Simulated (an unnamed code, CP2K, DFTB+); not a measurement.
# CP2K on Mg-Ca alloy (0001) slab (64 atoms): settings against a plane-wave reference

Wanted: CP2K inputs and outputs for Mg-Ca alloy (0001) slab (64 atoms), checked against a plane-wave reference.

Method: the method is named at each step, in CP2K 2026.2.

## (1) The structure

The cell holds 64 atoms: 26 Ca and 38 Mg. Its edges and angles: a = 12.836 Å, b = 12.836 Å, c = 19.817 Å, α = 90.0°, β = 90.0°, γ = 60.0°. It derives from Mg (hcp). Hcp Mg (a = 3.209 Å, c = 5.211 Å), (0001) slab of 2 repeat layers, 4 x 4 surface cells, 12 Å of vacuum; 26 atoms Ca at random; atoms within 3.13 Å of the bottom held; every coordinate displaced by a Gaussian of 0.05 Å. Then every atom was moved at random, 0.02 Å r.m.s. a Cartesian component. Vacuum lies along c.

The yardstick, on the same geometry:

* method: Kohn-Sham DFT, PBE, PAW, plane waves (unnamed code); cutoff 420 eV, Γ point, fermi-dirac smearing of 0.05 eV; PAW set soft_2
* r.m.s. force component: 0.5734 eV/Å
* longest force: 2.01 eV/Å
* SCF cycles: 10
* time: 22 s on 4 threads of Intel Xeon Platinum 8488C (Sapphire Rapids), shared host
* CPU time: 83 s

## (2) GFN1-xTB, diagonalisation

Method: GFN1-xTB tight binding (the program's own implementation), diagonalisation.

input.inp reads:

```
&GLOBAL
  PROJECT cell
  RUN_TYPE ENERGY_FORCE
  PRINT_LEVEL LOW
&END GLOBAL
&FORCE_EVAL
  METHOD QS
  &DFT
    &QS
      METHOD XTB
      &XTB
        GFN_TYPE 1
        DO_EWALD T
        CHECK_ATOMIC_CHARGES F
      &END XTB
    &END QS
    &SCF
      SCF_GUESS ATOMIC
      EPS_SCF 1.0E-06
      MAX_SCF 200
      ADDED_MOS 48
      &DIAGONALIZATION
        ALGORITHM STANDARD
      &END DIAGONALIZATION
      &SMEAR ON
        METHOD FERMI_DIRAC
        ELECTRONIC_TEMPERATURE [K] 580
      &END SMEAR
      &MIXING
        METHOD BROYDEN_MIXING
        ALPHA 0.15
        NBROYDEN 8
      &END MIXING
      &PRINT
        &RESTART OFF
        &END RESTART
      &END PRINT
    &END SCF
    &PRINT
      &MULLIKEN ON
      &END MULLIKEN
    &END PRINT
  &END DFT
  &SUBSYS
    &CELL
      A 12.83600 0.00000 0.00000
      B 6.41800 11.11630 0.00000
      C 0.00000 0.00000 19.81650
    &END CELL
    &COORD
      Ca 6.53173 11.11141 6.02600
      Mg 12.79377 1.86732 8.61721
      Ca 19.22993 11.11019 11.27044
      Mg 12.92091 1.86476 13.85609
      Ca 3.25746 0.00456 6.05533
      Ca 3.16433 1.75193 8.71252
      Mg 9.68245 11.05049 11.20683
      Mg 3.25547 1.82908 13.84955
      Ca 1.58075 2.72616 6.03076
      Mg 14.40231 4.65584 8.55954
      Ca 14.37908 2.77385 11.32731
      Mg 14.51058 4.62060 13.84856
      Ca 6.38950 0.09227 5.83735
      Mg 6.44117 1.91056 8.55280
      Mg 6.49893 0.06058 11.14460
      Mg 6.45895 1.80684 13.84519
      Ca 4.89077 2.70704 6.04700
      Mg 4.75253 4.66818 8.61701
      Ca 4.78866 2.72805 11.16541
      Ca 4.87922 4.69997 13.84282
      Mg 3.19154 5.46233 6.03947
      Mg 16.02356 7.41613 8.61007
      Ca 3.20688 5.52558 11.25617
      Mg 16.08717 7.50584 13.85352
      Mg 16.01220 11.06216 5.95565
      Mg 9.55852 1.91456 8.61285
      Ca 16.09166 11.11219 11.17928
      Ca 9.65800 1.84208 13.74373
      Mg 8.08013 2.73372 6.06742
      Mg 8.01512 4.56980 8.58312
      Ca 7.99542 2.81198 11.17274
      Ca 7.98194 4.62349 13.91534
      Mg 6.53397 5.65764 5.99449
      Mg 6.34843 7.34743 8.61602
      Ca 6.50451 5.50168 11.20187
      Mg 6.52903 7.38322 13.81091
      Mg 4.83333 8.36802 6.01074
      Mg 17.74340 10.23778 8.62275
      Mg 4.85265 8.34145 11.22466
      Ca 17.76663 10.20888 13.82082
      Ca 11.25435 2.68703 6.02362
      Mg 11.20519 4.49966 8.73452
      Ca 11.16969 2.89035 11.21277
      Ca 11.21366 4.71287 13.84183
      Mg 9.67372 5.55504 6.01906
      Mg 9.62873 7.42380 8.55141
      Mg 9.60877 5.55926 11.21594
      Ca 9.56109 7.36866 13.80378
      Mg 7.99400 8.23807 5.95625
      Mg 8.03341 10.19120 8.55241
      Mg 8.07372 8.41837 11.25280
      Mg 7.93964 10.09438 13.89275
      Mg 12.81328 5.51146 5.91919
      Ca 12.83895 7.39923 8.61760
      Ca 12.87496 5.45577 11.18701
      Mg 12.94357 7.37344 13.85372
[... 4 atom lines left out ...]
      Mg 14.51995 8.28542 5.99984
      Mg 14.42086 10.11672 8.62295
      Mg 14.56732 8.39948 11.21436
      Ca 14.38723 10.19698 13.80219
    &END COORD
  &END SUBSYS
  &PRINT
    &FORCES ON
    &END FORCES
  &END PRINT
&END FORCE_EVAL
```

Run with:

```
> OMP_NUM_THREADS=1 cp2k.psmp -i input.inp > output.txt
```

Numbers of over 12 decimals in the logs are rounded to 6 here.

The program printed:

```text
CP2K| version string:                                       CP2K version 2026.2
 CP2K| Input file name                                                 input.inp
 GLOBAL| Basis set file name                                           BASIS_SET
 GLOBAL| Potential file name                                           POTENTIAL
 GLOBAL| Run type                                                   ENERGY_FORCE
 GLOBAL| Total number of message passing processes                             1
 GLOBAL| Number of threads for this process                                    1
                  #####   #####        #          ####### ######
                 #     # #     #      #              #    #     #
                 #     # #           #    ##   ##    #    #     #
                 #     #  #####     #      ## ##     #    ######
                 #   # #       #   #        ###      #    #     #
                 #    #  #     #  #        ## ##     #    #     #
                  #### #  #####  #        ##   ##    #    ######
                                   GFN1-xTB
                                 Version 1.1
                            J. Hutter and A. Hehn
 EWALD| Summation is done by:                                               SPME
 EWALD| Alpha parameter [       ANGSTROM^-1]                              0.3500
 EWALD| Real Space Cutoff [          ANGSTROM]                            9.6398
 EWALD| G-space max. Miller index                         45        45        75
 EWALD| Spline interpolation order                                             6
 TOTAL NUMBERS AND MAXIMUM NUMBERS
  Total number of            - Atomic kinds:                                   2
                             - Atoms:                                         64
                             - Shell sets:                                   154
                             - Shells:                                       154
                             - Primitive Cartesian functions:                924
                             - Cartesian basis functions:                    412
                             - Spherical basis functions:                    386
  Maximum angular momentum of the orbital basis functions:                     2
 SCF PARAMETERS         Density guess:                                    ATOMIC
                        max_scf:                                             200
                        eps_scf:                                        1.00E-06
                        added MOs                                        48    0
                        Mixing method:                            BROYDEN_MIXING
                                                charge density mixing in g-space
                        Smear method:                                FERMI_DIRAC
                        Electronic temperature [K]:                        580.0
                        Electronic temperature [a.u.]:                  1.84E-03
                        Accuracy threshold:                             1.00E-10
 Extrapolation method: initial_guess
 Number of electrons:                                                        128
 Number of occupied orbitals:                                                 80
 Number of molecular orbitals:                                               112
 Number of orbital functions:                                                386
 Number of independent orbital functions:                                    386
 SCF WAVEFUNCTION OPTIMIZATION
  Step     Update method      Convergence         Total energy    Change
     1 NoMix/Diag. 0.15E+00    0.21590902       -43.6268617231 -4.36E+01
     2 Mixing/Diag.0.15E+00    0.32156287       -42.9529777541  6.74E-01
     3 Broy./Diag. 0.15E+00    0.57276860       -42.8695820177  8.34E-02
     4 Broy./Diag. 0.15E+00    0.39197846       -40.4366806585  2.43E+00
     5 Broy./Diag. 0.15E+00    0.23267841       -42.5358911551 -2.10E+00
     6 Broy./Diag. 0.15E+00    0.12476968       -42.8532388367 -3.17E-01
     7 Broy./Diag. 0.15E+00    0.11016971       -43.0502236559 -1.97E-01
     8 Broy./Diag. 0.15E+00    0.17270185       -43.0561496639 -5.93E-03
[...]
169 Broy./Diag. 0.15E+00    0.00000513       -43.9548567287 -1.13E-06
   170 Broy./Diag. 0.15E+00    0.00000579       -43.9548556211  1.11E-06
   171 Broy./Diag. 0.15E+00    0.00000049       -43.9548552939  3.27E-07
  *** SCF run converged in   171 steps ***
  Core Hamiltonian energy:                                    -43.114085
  Repulsive potential energy:                                   0.325688
  Electronic energy:                                           -0.864292
  DFTB3 3rd order energy:                                       0.062798
  Dispersion energy:                                           -0.357404
  Correction for halogen bonding:                               0.000000
  Electronic entropic energy:                                  -0.00755951
  Fermi energy:                                                 0.209847
  Total energy:                                               -43.954855
  Total energy (extrapolated to T->0):                        -43.951076
 MULLIKEN POPULATION ANALYSIS
  # Atom   Element   Kind        Atomic population                    Net charge
       1     Ca         1                 1.558455                      0.441545
       3     Ca         1                 1.307066                      0.692934
       5     Ca         1                 1.850123                      0.149877
       6     Ca         1                 1.439932                      0.560068
       9     Ca         1                 1.668459                      0.331541
      11     Ca         1                 1.387762                      0.612238
[...]
61     Mg         2                 2.333514                     -0.333514
      62     Mg         2                 2.244096                     -0.244096
      63     Mg         2                 2.306316                     -0.306316
 # Total charge                         128.000000                      0.000000
 ENERGY| Total FORCE_EVAL ( QS ) energy [hartree]            -43.954856
 FORCES| Atomic forces [hartree/bohr]
 FORCES|   Atom     x               y               z               |f|
 FORCES|      1 -1.67821134E-02 -1.62031724E-02 -1.12390530E-02   2.58939846E-02
 FORCES|      2  3.82639956E-03 -2.10078158E-03  2.79950882E-03   5.18573683E-03
 FORCES|      3  1.47064130E-02 -5.02351538E-03 -1.54535351E-02   2.19163418E-02
 FORCES|      4 -1.26499233E-02  9.06366911E-04  1.85400688E-02   2.24627739E-02
 FORCES|      5 -7.71291849E-03 -1.00364886E-02 -3.28709734E-02   3.52238713E-02
 FORCES|      6 -5.58238889E-03  9.21223010E-03 -1.08797070E-03   1.08264458E-02
[...]
FORCES|     62 -2.79244194E-03  2.45775479E-03  5.84201702E-04   3.76557860E-03
 FORCES|     63 -6.01768918E-03 -3.73364415E-03 -3.45054324E-03   7.87774907E-03
 FORCES|     64 -2.74721641E-03 -6.93395941E-03  1.18224589E-02   1.39784665E-02
 FORCES| Sum    -3.59087760E-16 -2.34187669E-17 -4.73579509E-16
 FORCES| Total atomic force                                       5.94785683E-16
```

Banners, paths, timers and routine set-up lines are dropped from the logs unmarked, and long logs keep their key lines alone; longer cuts are marked.

Against the reference:

- r.m.s. force component: 0.5796 eV/Å
- r.m.s. difference of force components: 462.7 meV/Å
- longest difference of force vectors: 1710 meV/Å
- force difference over r.m.s. force: 80.7 %
- slope of forces against the reference's: 0.6853
- correlation of force components: 0.678

Length of the force difference by element (eV/Å):

| element | atoms | mean | most |
| --- | --- | --- | --- |
| Ca | 26 | 0.48 | 0.78 |
| Mg | 38 | 0.89 | 1.7 |

A closer look about Ca55, picked at random: 13 atoms, nearest first, numbered in the order of the input, with positions taken from that point.

```csv
atom,x,y,z,distance (Å),bonds,Mulliken charge (e),Fx,Fy,Fz (eV/Å)
Ca55,0.00,0.00,0.00,0.00,12,0.64,-0.09,1.11,-0.25
Ca11,1.50,-2.68,0.14,3.08,12,0.61,0.43,-0.52,-0.33
Ca43,-1.71,-2.57,0.03,3.08,12,0.56,0.20,-0.51,-0.53
Mg42,-1.67,-0.96,-2.45,3.12,12,-0.27,-0.05,0.43,-0.34
Mg10,1.53,-0.80,-2.63,3.14,12,-0.40,-0.14,-0.30,0.31
Ca23,3.17,0.07,0.07,3.17,12,0.65,0.17,0.65,-0.45
Ca44,-1.66,-0.74,2.65,3.22,9,0.33,0.49,-0.08,1.35
Ca54,-0.04,1.94,-2.57,3.22,12,0.72,0.33,-0.39,0.48
Mg12,1.64,-0.84,2.66,3.23,9,-0.52,0.00,0.33,1.21
Mg47,-3.27,0.10,0.03,3.27,12,-0.50,0.13,-0.16,0.42
Mg59,-1.56,2.88,0.07,3.27,12,-0.23,0.09,-0.01,-0.26
Mg56,0.07,1.92,2.67,3.29,9,-0.44,-0.06,-0.02,1.00
Mg63,1.69,2.94,0.03,3.40,12,-0.31,-0.31,-0.19,-0.18
```

Forces lie 81 % from the reference's; the SCF took 171 steps.

## (3) What came out

```yaml
force_difference_from_the_reference: CP2K GFN1-xTB, diagonalisation, 81 %
```

What this shows: Tight binding differs by 81 % (CP2K GFN1-xTB, diagonalisation); it is another model, with fitted parameters of its own, and the xTB methods hold dispersion. CP2K GFN1-xTB, diagonalisation needed 171 SCF steps. CP2K GFN1-xTB, diagonalisation, at 81 %: too far off to be of use. Periodic xTB results under one method name differ between programs and library versions. The host structure and its lattice constant were typed by rule, without a check against the phase diagram. The electronic-structure runs sample only Γ, in a cell whose shortest periodic width is 11 Å, which is coarse for a cell with partly filled levels.

[Also dropped from logs without a mark: logging warnings of Python, and SIESTA's first energy breakdown and zero terms.]

[Logs are printed without paths, hosts, clocks, repeated set-up lines and the standing remarks that a program may print on its own settings, such as how far it seeks lower states.]

[Hosts, paths, dates, database ids (printed as entryN), source tags and the programs' standing remarks are cut or masked in the printed files.]
